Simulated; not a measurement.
Records of electronic-structure calculations.

BaLiBr3: relaxing a made-up structure. It takes space group Pm-3m (No. 221, cubic). The conventional cell has a = 5.209 Å, b = 5.209 Å, c = 5.209 Å, α = 90.00°, β = 90.00°, γ = 90.00°. Nearest to Ba lie 12 Br at 3.68 Å. Br has 2 Li at 2.60 Å and 4 Ba at 3.68 Å nearest. Nearest to Li lie 6 Br at 2.60 Å. Farther neighbours and most contacts between anions are not listed. The calculation used DFT, PBE, plane-wave PAW, files of the set soft_1, scalar-relativistic, no spin, cell and ions relaxed at zero pressure; PAW set soft_1 (and 1 further level or step), with cutoff 420 eV, 5×5×5 k-mesh, Fermi-Dirac occupations, smearing width 0.05 eV, PAW set soft 1 in one of its runs. The space group, relaxed is Pm-3m and the conventional cell is a = 5.209, b = 5.209, c = 5.209 Å; α = 90.0°, β = 90.0°, γ = 90.0°. The volume per atom is 28.27 Å³ (guess 25.48). It took 2 runs, 8.9 s in all on 4 threads of Arm Neoverse N1, shared host (the runs of this entry). BaLiBr3 relaxes to Pm-3m with a = 5.209, b = 5.209 and c = 5.209 Å. The guessed volume was 10 % too small. Spin-orbit coupling is left out, which can matter for elements this heavy.

```xyz
5
Lattice="5.2090 0.0000 0.0000 0.0000 5.2090 0.0000 0.0000 0.0000 5.2090" Properties=species:S:1:pos:R:3 pbc="T T T"
Ba    0.0000    0.0000    0.0000
Br    2.6045    0.0000    2.6045
Br    2.6045    2.6045    0.0000
Br    0.0000    2.6045    2.6045
Li    2.6045    2.6045    2.6045
```

[Logs are printed without paths, hosts, clocks, repeated set-up lines and the standing remarks that a program may print on its own settings, such as how far it seeks lower states.]

[Hosts, paths, dates, database ids (printed as entryN), source tags and the programs' standing remarks are cut or masked in the printed files.]
